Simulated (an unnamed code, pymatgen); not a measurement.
## Sr₂CrS₄: calculated diffraction lines

Space group I4/mmm (no. 139), a = 4.4782 Å, c = 15.0578 Å.

```csv
site,atom,x,y,z
4e,Sr,0,0,0.3553
2a,Cr,0,0,0
4e,S,0,0,0.1625
4c,S,1/2,0,0
```

A made-up structure: cell and coordinates come from a PBEsol relaxation of a made-up starting structure.

Q: Which lines appear with neutrons of λ = 1 Å between 1° and 40°, and how strong are they (lines of intensity 0.5 or more; no thermal factor)?

```csv
2θ (°),d (Å),I,hkl
7.616,7.5289,7.2,002
13.379,4.2924,3.5,101
15.265,3.7644,6.7,004
17.211,3.3415,60.8,103
18.170,3.1666,73.0,110
19.727,2.9189,26.0,112
22.984,2.5096,44.2,006
23.083,2.4990,19.4,105
23.815,2.4232,87.2,114
25.806,2.2391,100.0,200
26.944,2.1462,2.4,202
29.175,1.9852,1.5,211
29.454,1.9668,31.4,116
29.887,1.9390,7.9,107
30.119,1.9244,7.2,204
30.810,1.8822,9.9,008
31.186,1.8601,38.6,213
34.827,1.6708,80.4,206
34.894,1.6676,17.8,215
36.002,1.6180,1.9,118
36.818,1.5833,51.4,220
37.208,1.5673,0.8,109
37.654,1.5494,1.3,222
38.787,1.5058,1.8,0 0 10
39.890,1.4658,9.3,217
```

The strongest lines are 200 at 25.81°, 114 at 23.82° and 206 at 34.83°. Calculated with pymatgen: kinematic powder neutron diffraction, constant wavelength, bound coherent scattering lengths of natural elements, Lorentz factor 1/(sin² θ cos θ), nuclear scattering alone.

Intensity goes as |F|² × multiplicity × Lorentz factor, with F = Σ b exp(−B s²) × Σ exp 2πi(hx + ky + lz) over the elements, s = sin θ/λ (b in fm):

| hkl | s (Å⁻¹) | Sr: b·T × phase sum | Cr: b·T × phase sum | S: b·T × phase sum | abs F | m | L | I |
| --- | --- | --- | --- | --- | --- | --- | --- | --- |
| 200 | 0.223 | 7.02 × (4.00) | 3.63 × (2.00) | 2.85 × (8.00) | 58.1 | 4 | 20.6 | 100.0 |
| 112 | 0.171 | 7.02 × (-0.98) | 3.63 × (2.00) | 2.85 × (-5.81) | 16.2 | 8 | 34.6 | 26.0 |
| 110 | 0.158 | 7.02 × (4.00) | 3.63 × (2.00) | 2.85 × (0.00) | 35.3 | 4 | 40.6 | 73.0 |

For 200, |F| is 100 % of what all atoms in phase would give; for 112 it is 28 %.

Run times and hardware (Sr2CrS4), all on 4 threads of Arm Neoverse V1, shared host:

| program | run | level | atoms | k-mesh | cutoff | wall time |
| --- | --- | --- | --- | --- | --- | --- |
| pymatgen | neutron powder pattern | – | – | – | – | 1.6 s |
| unnamed code | cell relaxation | PBEsol, spin-polarised | 7 | 8×8×8 | 420 eV | 1.7 min |

[Logs are printed without paths, hosts, clocks, repeated set-up lines and the standing remarks that a program may print on its own settings, such as how far it seeks lower states.]

[A formula made up here can match a known compound.]
